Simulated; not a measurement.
# armchair silicene nanoribbon (N = 3, Cl edges): bands by functional and under strain, part 2 of 3

Aim: is the armchair silicene nanoribbon (N = 3, Cl edges) a metal or a semiconductor?

DFT PBE, plane waves, PAW; relaxation of a wire's period (the session's first sound run).

So far. Step 2 (The relaxed wire): The cell's length comes to 7.005 Å with spin left out.

## 3. The perfect wire

This step: DFT PBE, plane waves, PAW; channels and complex bands of a perfect wire.

At the relaxed period the Bloch states of the perfect wire are found at each energy: those that move forward count the open channels, and those that decay describe how a disturbance dies away inside the wire itself. An energy step of 0.035 eV is under the 0.039 eV that the program asks for its thermal average at 300 K.

Contents of input.yaml:

```yaml
crystal:
  lattice:
    - [14.586, 0.0, 0.0]
    - [0.0, 7.45, 0.0]
    - [0.0, 0.0, 7.0046675373]
  atoms:
    - { symbol: Si, position: [0.380262512, 0.555963961, 0.014691472] }
    - { symbol: Si, position: [0.619763714, 0.555963961, 0.014691472] }
    - { symbol: Si, position: [0.380262512, 0.444036039, 0.318641861] }
    - { symbol: Si, position: [0.619763714, 0.444036039, 0.318641861] }
    - { symbol: Cl, position: [0.248876985, 0.449414952, 0.428838456] }
    - { symbol: Cl, position: [0.751149241, 0.449414952, 0.428838456] }
    - { symbol: Si, position: [0.500013113, 0.542234908, 0.504999828] }
    - { symbol: Si, position: [0.500013113, 0.457765092, 0.828333505] }
    - { symbol: Cl, position: [0.248876985, 0.550585048, 0.904494877] }
    - { symbol: Cl, position: [0.751149241, 0.550585048, 0.904494877] }
kpoints:
  mp_grid: { grid: [1, 1, 12] }
  band_path: { path: ["Γ", Z], npoints: 50 }
scf:
  occupations: { method: fermi_dirac, width: 0.05 }
hamiltonian:
  xc: pbe
output:
  transmission:
    e_range: [-2, 2]
    de: 0.035
    kmesh: [1, 1]
    reduced_basis: true
    leads: [[0, 0]]
  dos: { e_range: [-5, 4] }
  write_potential: true
  write_density: true
  volumetric_format: npy
  elf: true
```

Launch:

```sh
$ dft run input.yaml --threads 8 --pin off --max-ram 16384MiB --backend cpu --events-out ev --progress --plain --runs-dir out
```

Numbers of over 12 decimals in the logs are rounded to 6 here.

What it wrote:

```text
[...]
Crystal: 10 atoms, lattice volume = 761.167 Å³
Basis set: ecut = 420 eV, 14867 PW (Γ)
Bands: 36, of which v1, the nominal top of the filled ones, is band 26 counted from 1 (25 counted from 0)
Symmetry: 4 space group operations
[...]
k-points: 7 of 12
[...]
SCF iter   1: F=—  HF=-8133.634114 eV  |F-HF|=—  |Δ(HF+E_count)|=         —  Δρ=2.03e-3  dr2=6.42e-2  ethr=1.77e-3  ⟨swp⟩=12.7  Hψ=1707  notcnv=0  defer=5
[...]
SCF iter   7: F=-8133.633597 eV  HF=-8133.633597 eV  |F-HF|=6.72e-8  |Δ(HF+E_count)|=   9.29e-7  Δρ=2.18e-6  dr2=4.07e-8  ethr=1.92e-10  ⟨swp⟩=13.6  Hψ=1146  notcnv=0
SCF 1 converged in 7 iterations: F = -8133.633597 eV  dr2 = 4.07e-8
[...]
NSCF: frozen V_eff on 51 k-points
transmission: 9 of 54 steps passed
transmission: 18 of 54 steps passed
[...]
transmission: 54 of 54 steps passed
WARN: The output density's exchange-correlation potential varies sharply where the density is thin. Do not read a vacuum level from v_tot or v_xc, or from such a field of the output density. On a cell that repeats whose density bears no net charge and no dipole along the vacuum's axis use v_es (v_loc + v_h of the components); under efield.dipole_correction with no amplitude use v_es + v_field, which holds any externa [...]
Second SCF, for the conductance: iteration 1, dr2 1.751e-7 eV
Second SCF, for the conductance: iteration 2, dr2 2.877e-8 eV
Second SCF, for the conductance: iteration 3, dr2 7.670e-9 eV
transmission: 9 of 54 steps passed
transmission: 18 of 54 steps passed
[...]
transmission: 54 of 54 steps passed
SCF converged after 7 iterations
Free energy (F): -8133.633597 eV
[...]
Internal energy: -8133.633159 eV  (E = F + TS)
E sigma→0 (E₀):  -8133.633378 eV
Entropy (-TS):   -0.000438 eV (-0.044 meV/atom)
Fermi energy:    -2.079448 eV
[...]
--- Band table (eV; the first three rows and the last of 7) ---
  k-point 0: bands = [... 22 lower, -4.3376, -3.9449, -2.5141, -2.4785, -1.7858, -0.5948, -0.3445, 0.0147, ... 6 higher]
  k-point 1: bands = [... 22 lower, -4.2680, -3.9797, -2.6373, -2.4787, -1.6513, -0.6059, -0.4893, -0.0303, ... 6 higher]
  k-point 2: bands = [... 22 lower, -4.1063, -4.0632, -2.8791, -2.4808, -1.3774, -0.6782, -0.6346, -0.0329, ... 6 higher]
  k-point 6: bands = [... 22 lower, -3.8379, -3.7311, -3.4983, -2.5393, -0.8570, -0.6982, -0.3126, -0.2617, ... 6 higher]
--- Transmission ---
  basis      : 961 plane waves across, 9 finite elements along
  points     : 1, standing for a mesh of 1 x 1
  filling    : by a second SCF (3 iterations) under fermi_dirac of width 0.025852 eV on a mesh of 1 x 1 x 23, whose Fermi level is -2.102270 eV
  energies   : 115 from -2.000000 to 1.990000 eV about the Fermi level, 0.035000 eV apart; the leads are filled to 0.000000 eV, and channels, transmission and decay are at -0.005000 eV
  crystal 0  : Si6Cl4, at the sites [0, 0], period 7.0047 Å: whole cells are its period
    offset         : up to 0.0000 Å between an atom of the period and one for which it stands
    filled         : 0.0 meV under the level at which it is neutral
    channels       : 0.000000e0 a spin
    conductance    : 3.8665e8 S/m² at 300 K; may be off by some 0.4 % by where its bands' edges are placed, 0.1 % from the distance to neutral
    slowest decay  : 0.0805 /Å at (0.0000, 0.0000)
```

The job ended after 1.9 min (8 threads of Intel Xeon 6975P-C (Granite Rapids), shared host; peak memory 2.7 GiB; 11 min of CPU time).

This step gave:

| Property | Result |
| --- | --- |
| energy at zero smearing | -8133.6334 eV |
| channels at the energy nearest the Fermi level, one spin | 0 |
| conductance of the lead as this run defines it | 5.42e-6 G₀ |
| slowest decay in the lead at the energy nearest the Fermi level | 0.0805 Å⁻¹ |
| band gap | 0.6926 eV |

Open channels of the lead, one spin against energy, zero at the Fermi level:

| energy (eV) | open channels of the lead, one spin |
| --- | --- |
| -2.00 | 3 |
| -1.90 | 3 |
| -1.79 | 2 |
| -1.69 | 1 |
| -1.58 | 2 |
| -1.48 | 2 |
| -1.37 | 1 |
| -1.23 | 1 |
| -1.12 | 1 |
| -1.02 | 1 |
| -0.92 | 1 |
| -0.81 | 1 |
| -0.70 | 1 |
| -0.60 | 1 |
| -0.49 | 1 |
| -0.39 | 1 |
| -0.28 | 0 |
| -0.18 | 0 |
| -0.07 | 0 |
| -0.01 | 0 |
| 0.07 | 0 |
| 0.17 | 0 |
| 0.28 | 0 |
| 0.38 | 1 |
| 0.48 | 1 |
| 0.59 | 1 |
| 0.69 | 1 |
| 0.80 | 1 |
| 0.91 | 1 |
| 1.01 | 1 |
| 1.11 | 1 |
| 1.22 | 1 |
| 1.36 | 2 |
| 1.47 | 3 |
| 1.57 | 2 |
| 1.68 | 2 |
| 1.78 | 1 |
| 1.89 | 1 |
| 1.99 | 1 |

The slowest values at each energy, most degenerate partners merged, listed up to 1.5 1/Å. The Im kz of the slowest decaying states by energy, zero at the Fermi level:

| energy (eV) | decay 1 (Å⁻¹) | decay 2 (Å⁻¹) | decay 3 (Å⁻¹) | decay 4 (Å⁻¹) |
| --- | --- | --- | --- | --- |
| -2.000 | 0.296 | 0.408 | 0.612 | 0.712 |
| -1.790 | 0.0890 | 0.304 | 0.435 | 0.610 |
| -1.615 | 0.184 | 0.299 | 0.456 | 0.600 |
| -1.405 | 0.271 | 0.485 | 0.571 | 0.765 |
| -1.195 | 0.124 | 0.291 | 0.522 | 0.764 |
| -0.985 | 0.162 | 0.304 | 0.507 | 0.759 |
| -0.810 | 0.175 | 0.312 | 0.487 | 0.757 |
| -0.600 | 0.164 | 0.318 | 0.447 | 0.753 |
| -0.390 | 0.0284 | 0.261 | 0.320 | 0.399 |
| -0.215 | 0.0728 | 0.290 | 0.319 | 0.446 |
| -0.005 | 0.0805 | 0.314 | 0.327 | 0.460 |
| 0.205 | 0.0578 | 0.306 | 0.337 | 0.465 |
| 0.415 | 0.293 | 0.336 | 0.465 | 0.724 |
| 0.590 | 0.277 | 0.327 | 0.464 | 0.714 |
| 0.800 | 0.251 | 0.308 | 0.459 | 0.695 |
| 1.010 | 0.210 | 0.277 | 0.451 | 0.661 |
| 1.185 | 0.139 | 0.234 | 0.443 | 0.618 |
| 1.395 | 0.0751 | 0.220 | 0.431 | 0.558 |
| 1.605 | 0.157 | 0.194 | 0.259 | 0.415 |
| 1.815 | 0.0108 | 0.0358 | 0.142 | 0.265 |

Electronic bands along the path, in eV, zero at the Fermi level:

```
  point  band 23  band 24  band 25  band 26  band 27  band 28  band 29  band 30
      Γ    -2.26    -1.87    -0.43    -0.40     0.29     1.48     1.73     2.09
halfway    -2.03    -1.83    -1.06    -0.41     1.00     1.29     1.41     2.04
      Z    -1.76    -1.65    -1.42    -0.46     1.22     1.38     1.77     1.82
```

ELF in the ca plane at fractional y = 0.444, with atoms of Si and Cl within 0.2 Å of it. It is the smooth field of the valence electrons, not physical close to the nuclei.

Values, 13 rows by 16 columns, each cell a mean:
```
0.00 0.00 0.00 0.00 0.00 0.00 0.00 0.00 0.00 0.00 0.00 0.00 0.00 0.00 0.00 0.00
0.13 0.04 0.00 0.02 0.13 0.22 0.24 0.21 0.14 0.06 0.01 0.00 0.04 0.12 0.17 0.18
0.68 0.31 0.03 0.16 0.67 0.83 0.81 0.76 0.76 0.58 0.13 0.06 0.47 0.72 0.79 0.79
0.62 0.27 0.08 0.18 0.60 0.80 0.66 0.64 0.84 0.72 0.20 0.08 0.58 0.78 0.81 0.78
0.44 0.61 0.77 0.74 0.42 0.46 0.52 0.56 0.35 0.14 0.03 0.03 0.12 0.28 0.44 0.48
0.62 0.49 0.57 0.60 0.46 0.62 0.82 0.86 0.64 0.42 0.43 0.49 0.55 0.72 0.86 0.84
0.44 0.14 0.07 0.10 0.23 0.48 0.66 0.62 0.47 0.66 0.85 0.85 0.53 0.47 0.55 0.67
0.62 0.59 0.70 0.71 0.48 0.58 0.75 0.81 0.60 0.33 0.30 0.36 0.48 0.70 0.83 0.81
0.42 0.52 0.65 0.63 0.42 0.51 0.60 0.59 0.42 0.22 0.04 0.02 0.14 0.31 0.45 0.49
0.69 0.30 0.05 0.17 0.65 0.82 0.64 0.62 0.87 0.77 0.22 0.09 0.64 0.83 0.85 0.83
0.60 0.25 0.02 0.13 0.59 0.77 0.78 0.74 0.67 0.47 0.10 0.04 0.37 0.62 0.70 0.71
0.07 0.02 0.00 0.01 0.07 0.13 0.14 0.12 0.07 0.03 0.00 0.00 0.02 0.06 0.09 0.11
0.00 0.00 0.00 0.00 0.00 0.00 0.00 0.00 0.00 0.00 0.00 0.00 0.00 0.00 0.00 0.00
```
Columns run along c (7.0 Å), rows up along a (14.6 Å). Atoms in or near the plane, at fractional coordinates: Si at (0.32, 0.38), Si at (0.32, 0.62), Cl at (0.43, 0.25), Cl at (0.43, 0.75), Si at (0.83, 0.50).

Electrostatic potential energy in the ca plane at fractional y = 0.444, with atoms of Si and Cl within 0.2 Å of it. With pseudopotentials it is smooth inside the atoms' cores, unlike the true potential.

Ten even steps from '0' (-53 eV) to '9' (3 eV), each cell a mean:
```
99999999999999999999
99999999999999999999
99999999999999999999
99999999999999999999
99999997557999999999
99999962003899998767
99999973114899999878
88998756678999999988
67885100379999999987
67886101479999999887
88998767788889865578
89999998765688610027
89999988866788721147
88887545788899887788
67885000379999999987
77886212589999999987
89998876568999999988
99999962003899998767
99999973114899999878
99999998788999999999
99999999999999999999
99999999999999999999
99999999999999999999
99999999999999999999
```
Columns run along c (7.0 Å; values clipped at the 3rd and 97th percentile), rows up along a (14.6 Å). Atoms in or near the plane, at fractional coordinates: Si at (0.32, 0.38), Si at (0.32, 0.62), Cl at (0.43, 0.25), Cl at (0.43, 0.75), Si at (0.83, 0.50).

Valence density in the ca plane at fractional y = 0.444, with atoms of Si and Cl within 0.2 Å of it. It is the smooth field of the valence electrons, not physical close to the nuclei.

Ten even steps from '_' (0.0 e/Å³) to '@' (1.6 e/Å³), each cell a mean:
```
________________________________________
________________________________________
________________________________________
________________________________________
____________::==**++--..__________..::..
::________..++@@++**@@--..____..::==++==
..________..++@@%%%%##--________::--==--
....__......--==++==::____________......
....::::::......::..________________....
....::::::......::::..__________......::
....____....::::--::............::::::::
..__________....::::....::::::......::::
..__________....::::......::::::....::::
............::::--::....______....::::::
..::::::--..__..::..______________......
......::::....::::..________________....
..________..--**##**--..________....::::
::________..++@@**##@@--..____..::==++==
..________..==@@%%%%##--________::--==--
____________..::----..______________..__
________________________________________
________________________________________
________________________________________
________________________________________
```
Columns run along c (7.0 Å), rows up along a (14.6 Å). Atoms in or near the plane, at fractional coordinates: Si at (0.32, 0.38), Si at (0.32, 0.62), Cl at (0.43, 0.25), Cl at (0.43, 0.75), Si at (0.83, 0.50).

By hand: a barrier of this wire, of length L, would pass T ∝ exp(−2κL) at this energy; with κ = 0.0805 Å⁻¹ one decade takes ln 10 / (2κ) = 14.3 Å.

At the computed energy nearest the Fermi level there are 0 channels a spin, and the thermal average gives 5.4e-6 G₀; the gap is 0.69 eV.

## 4. Another level of theory, level LDA, cutoff 420 eV

This step: DFT LDA, plane waves, PAW; bands of a perfect wire at the PBE geometry.

The atoms stay at the PBE geometry and the functional changes. At fixed atoms LDA and the gradient-corrected functionals usually give like bands; this run checks that. Against the first PBE run of this kind, the mesh along the wire has 9 points against 12.

input.yaml: that of step 3 with these lines changed.

```diff
@@ -17,3 +17,3 @@
 kpoints:
-  mp_grid: { grid: [1, 1, 12] }
+  mp_grid: { grid: [1, 1, 9] }
   band_path: { path: ["Γ", Z], npoints: 50 }
@@ -22,14 +22,2 @@
 hamiltonian:
-  xc: pbe
-output:
-  transmission:
-    e_range: [-2, 2]
-    de: 0.035
-    kmesh: [1, 1]
-    reduced_basis: true
-    leads: [[0, 0]]
-  dos: { e_range: [-5, 4] }
-  write_potential: true
-  write_density: true
-  volumetric_format: npy
-  elf: true
+  xc: lda
```

What it wrote:

```text
[...]
Crystal: 10 atoms, lattice volume = 761.167 Å³
Basis set: ecut = 420 eV, 14867 PW (Γ)
Bands: 36, of which v1, the nominal top of the filled ones, is band 26 counted from 1 (25 counted from 0)
Symmetry: 4 space group operations
[...]
k-points: 5 of 9
[...]
SCF iter   1: F=—  HF=-7827.491328 eV  |F-HF|=—  |Δ(HF+E_count)|=         —  Δρ=3.10e-3  dr2=1.11e-1  ethr=1.77e-3  ⟨swp⟩=12.0  Hψ=1195  notcnv=0  defer=3
[...]
SCF iter   7: F=-7827.476857 eV  HF=-7827.476857 eV  |F-HF|=8.40e-10  |Δ(HF+E_count)|=   1.26e-7  Δρ=8.69e-7  dr2=1.05e-8  ethr=1.92e-10  ⟨swp⟩=13.4  Hψ=688  notcnv=0
SCF 1 converged in 7 iterations: F = -7827.476857 eV  dr2 = 1.05e-8
[...]
SCF converged after 7 iterations
Free energy (F): -7827.476857 eV
[...]
Internal energy: -7827.476324 eV  (E = F + TS)
E sigma→0 (E₀):  -7827.476591 eV
Entropy (-TS):   -0.000533 eV (-0.053 meV/atom)
Fermi energy:    -2.243805 eV
[...]
--- Band table (eV; the first three rows and the last of 5) ---
  k-point 0: bands = [... 22 lower, -4.4962, -4.1023, -2.6673, -2.6320, -1.9523, -0.7651, -0.5703, -0.2098, ... 6 higher]
  k-point 1: bands = [... 22 lower, -4.3781, -4.1611, -2.8683, -2.6325, -1.7317, -0.7998, -0.7857, -0.2142, ... 6 higher]
  k-point 2: bands = [... 22 lower, -4.2608, -4.1304, -3.2083, -2.6382, -1.3400, -1.0064, -0.8325, -0.2117, ... 6 higher]
  k-point 4: bands = [... 22 lower, -4.0609, -3.8104, -3.6715, -2.6889, -1.0957, -0.8772, -0.5905, -0.3555, ... 6 higher]
```

It took 3.5 s on 8 threads; peak memory 1.8 GiB; 26 s of CPU time.

Numbers from this step:

* energy at zero smearing: -7827.4766 eV
* band gap: 0.6797 eV

The electronic bands at the labelled points (eV, zero at the Fermi level):

| point | band 23 | band 24 | band 25 | band 26 | band 27 | band 28 | band 29 | band 30 |
| --- | --- | --- | --- | --- | --- | --- | --- | --- |
| Γ | -2.25 | -1.86 | -0.42 | -0.39 | 0.29 | 1.48 | 1.67 | 2.03 |
| halfway | -2.02 | -1.82 | -1.05 | -0.40 | 1.00 | 1.21 | 1.40 | 2.03 |
| Z | -1.75 | -1.65 | -1.40 | -0.45 | 1.15 | 1.37 | 1.77 | 1.80 |

The gap is 0.680 eV, against 0.693 eV under PBE at the relaxed period.

## 5. Another level of theory, level PBEsol, cutoff 420 eV

This step: DFT PBEsol, plane waves, PAW; bands of a perfect wire at the PBE geometry.

The atoms stay at the PBE geometry and the functional changes. At fixed atoms LDA and the gradient-corrected functionals usually give like bands; this run checks that. Against the first PBE run of this kind, the mesh along the wire has 9 points against 12.

input.yaml: that of step 4 with these lines changed.

```diff
@@ -22,2 +22,2 @@
 hamiltonian:
-  xc: lda
+  xc: pbesol
```

What it wrote:

```text
[...]
Crystal: 10 atoms, lattice volume = 761.167 Å³
Basis set: ecut = 420 eV, 14867 PW (Γ)
Bands: 36, of which v1, the nominal top of the filled ones, is band 26 counted from 1 (25 counted from 0)
Symmetry: 4 space group operations
[...]
k-points: 5 of 9
[...]
--- Band table (eV; the first three rows and the last of 5) ---
  k-point 0: bands = [... 22 lower, -4.3518, -3.9512, -2.5285, -2.4898, -1.8061, -0.6080, -0.3906, 0.0073, ... 6 higher]
  k-point 1: bands = [... 22 lower, -4.2325, -4.0120, -2.7291, -2.4902, -1.5852, -0.6280, -0.6172, -0.0274, ... 6 higher]
  k-point 2: bands = [... 22 lower, -4.1192, -3.9835, -3.0696, -2.4955, -1.1913, -0.8315, -0.6732, -0.0296, ... 6 higher]
  k-point 4: bands = [... 22 lower, -3.9239, -3.6727, -3.5255, -2.5436, -0.9359, -0.7163, -0.4324, -0.1873, ... 6 higher]
[key lines of the parts left out:]
SCF converged after 7 iterations
Free energy (F): -7972.333972 eV
Fermi energy:    -2.099335 eV
```

Wall time 3.7 s (8 threads); peak memory 1.8 GiB; 27 s of CPU time.

The electronic bands at the labelled points (eV, zero at the Fermi level):

```
  point  band 23  band 24  band 25  band 26  band 27  band 28  band 29  band 30
      Γ    -2.25    -1.85    -0.43    -0.39     0.29     1.49     1.71     2.11
halfway    -2.03    -1.82    -1.06    -0.40     1.01     1.24     1.41     2.07
      Z    -1.76    -1.65    -1.40    -0.45     1.16     1.38     1.78     1.83
```

The gap is 0.684 eV, against 0.693 eV under PBE at the relaxed period.

## 6. Levels at the same atoms, level r2SCAN, cutoff 500 eV

This step: DFT r2SCAN, plane waves, PAW; bands of a perfect wire at the PBE geometry.

The atoms stay at the PBE geometry and the functional changes. r2SCAN also reads the kinetic-energy density; it often gives larger moments and wider gaps than PBE, at a higher cost. Against the first PBE run of this kind, the cutoff is 500 eV against 420 and the mesh along the wire has 9 points against 12.

input.yaml: that of step 5 with these lines changed.

```diff
@@ -22,2 +22,2 @@
 hamiltonian:
-  xc: pbesol
+  xc: r2scan
```

What it wrote:

```text
[...]
Crystal: 10 atoms, lattice volume = 761.167 Å³
Basis set: ecut = 500 eV, 19307 PW (Γ), exchange–correlation on 432×240×216 points (64 copies of the dense FFT grid, shifted against one another)
Bands: 36, of which v1, the nominal top of the filled ones, is band 26 counted from 1 (25 counted from 0)
Symmetry: 4 space group operations
[...]
k-points: 5 of 9
[...]
--- Band table (eV; the first three rows and the last of 5) ---
  k-point 0: bands = [... 22 lower, -4.6129, -4.1845, -2.6596, -2.6351, -1.8724, -0.5808, -0.1858, 0.1775, ... 6 higher]
  k-point 1: bands = [... 22 lower, -4.4879, -4.2519, -2.8722, -2.6354, -1.6378, -0.6009, -0.3960, 0.1285, ... 6 higher]
  k-point 2: bands = [... 22 lower, -4.3676, -4.2277, -3.2353, -2.6403, -1.2143, -0.6462, -0.6222, 0.1076, ... 6 higher]
  k-point 4: bands = [... 22 lower, -4.1499, -3.8820, -3.7610, -2.6834, -0.7582, -0.6921, -0.3891, -0.1011, ... 6 higher]
[key lines of the parts left out:]
SCF converged after 8 iterations
Free energy (F): -8169.422145 eV
Fermi energy:    -2.204000 eV
```

Wall time 8.2 s (8 threads); peak memory 3.1 GiB; 62 s of CPU time.

Electronic bands along the path, in eV, zero at the Fermi level:

```csv
point,band 23,band 24,band 25,band 26,band 27,band 28,band 29,band 30
Γ,-2.41,-1.98,-0.46,-0.43,0.33,1.62,2.02,2.38
halfway,-2.17,-1.95,-1.12,-0.44,1.10,1.55,1.55,2.30
Z,-1.87,-1.77,-1.53,-0.48,1.45,1.51,1.93,2.02
```

The gap is 0.763 eV, against 0.693 eV under PBE at the relaxed period.

## 7. Levels at the same atoms, level HSE06, cutoff 420 eV

This step: DFT HSE06, plane waves, PAW; levels of a perfect wire at the PBE geometry.

The atoms stay at the PBE geometry and the functional changes. HSE06 mixes in a quarter of short-range exact exchange, which removes part of the self-interaction that closes gaps; it is dear, so the mesh is thinner and no path is run. Against the first PBE run of this kind, the mesh along the wire has 5 points against 12.

input.yaml: that of step 6 with these lines changed.

```diff
@@ -17,4 +17,3 @@
 kpoints:
-  mp_grid: { grid: [1, 1, 9] }
-  band_path: { path: ["Γ", Z], npoints: 50 }
+  mp_grid: { grid: [1, 1, 5] }
 scf:
@@ -22,2 +21,2 @@
 hamiltonian:
-  xc: r2scan
+  xc: hse06
```

What it wrote:

```text
exact exchange: scf.exx.singularity resolves to wigner_seitz, which cuts the screened interaction at the faces of the exchange supercell's Wigner-Seitz cell, so that each pair interacts once, at the shortest of its separations (the periodic images that this leaves out come, for a point-like exchange hole, to about 0.028 eV on a filled level). The cut falls within the interaction's reach, and what an exchange supercel [...]
[...]
Crystal: 10 atoms, lattice volume = 761.167 Å³
[...]
E sigma→0 (E₀):  -8138.573767 eV
Entropy (-TS):   -0.000035 eV (-0.004 meV/atom)
Fermi energy:    -2.278169 eV
[...]
--- Band table (eV) ---
  k-point 0: bands = [... 22 lower, -5.0482, -4.5548, -2.8353, -2.8029, -1.8052, -0.4070]
  k-point 1: bands = [... 22 lower, -4.7301, -4.7072, -3.3509, -2.8426, -1.1904, -0.4671]
  k-point 2: bands = [... 22 lower, -4.5555, -4.2267, -4.0473, -2.8849, -0.5561, -0.5266]
  guard bands above this table: 8 of the run's 36 bands. The solve was not asked for them (output.publish_guard_bands: true or output.eigenvalues: true publishes all)
[key lines of the parts left out:]
Free energy (F): -8138.573785 eV
```

It took 14 s on 8 threads; peak memory 1.9 GiB.

The gap is 0.998 eV, against 0.693 eV under PBE at the relaxed period.

## 8. Side by side

Times are for 8 threads of Intel Xeon 6975P-C (Granite Rapids), shared host. Results by setting:

```
no.   level  band gap (eV)   time  memory (GiB)
  1     LDA         0.6797  3.5 s           1.8
  2  PBEsol         0.6837  3.7 s           1.8
  3  r2SCAN         0.7627  8.2 s           3.1
  4   HSE06         0.9977   14 s           1.9
```

(Part 2 of 3 ends here.)

[Logs are printed without paths, hosts, clocks, repeated set-up lines and the standing remarks that a program may print on its own settings, such as how far it seeks lower states.]

[Hosts, paths, dates, database ids (printed as entryN), source tags and the programs' standing remarks are cut or masked in the printed files.]
